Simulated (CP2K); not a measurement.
The N K edge of isocyanoethylene was computed by TDDFT (CP2K XAS_TDP, aug-cc-pVDZ, TDA) at these levels: BHandHLYP, PBEh(45%) and PBEh(45%) + GW2X. The first three lines of N2 (bonded to 2 C) with a strength over 0.0015, energy in eV and strength:

| run | first | second | third |
| --- | --- | --- | --- |
| 1 | 399.15 (0.028) | 399.29 (0.042) | 401.71 (0.022) |
| 2 | 401.93 (0.023) | 402.19 (0.039) | 404.43 (0.025) |
| 3 | 396.80 (0.023) | 397.06 (0.040) | 399.30 (0.025) |

Q: Which run is which?

Run 1: BHandHLYP (50 % exact exchange). Run 2: PBEh(45%) + GW2X (45 % exact exchange). Run 3: PBEh(45%) (45 % exact exchange). Self-interaction lifts the core level, so the uncorrected lines rise with the share of exact exchange. The GW2X run keeps the spacings of its parent: 0.26 eV between the first two lines in run 2, 0.26 eV in run 3. Its shift is +5.13 eV, since the Kohn–Sham level at this share of exchange lies that far above the quasiparticle level.

Wall times of the underlying runs (CP2K, core-level spectrum, C3H3N, 7 atoms, basis aug-cc-pVDZ), all on 2 threads of Arm Neoverse V2, shared host:

| level | runs | wall time |
| --- | --- | --- |
| PBEh(45%), all-electron | 2 | 11 to 12 s each |
| BHandHLYP, all-electron | 1 | 44 s |

[Hosts, paths, dates, database ids (printed as entryN), source tags and the programs' standing remarks are cut or masked in the printed files.]
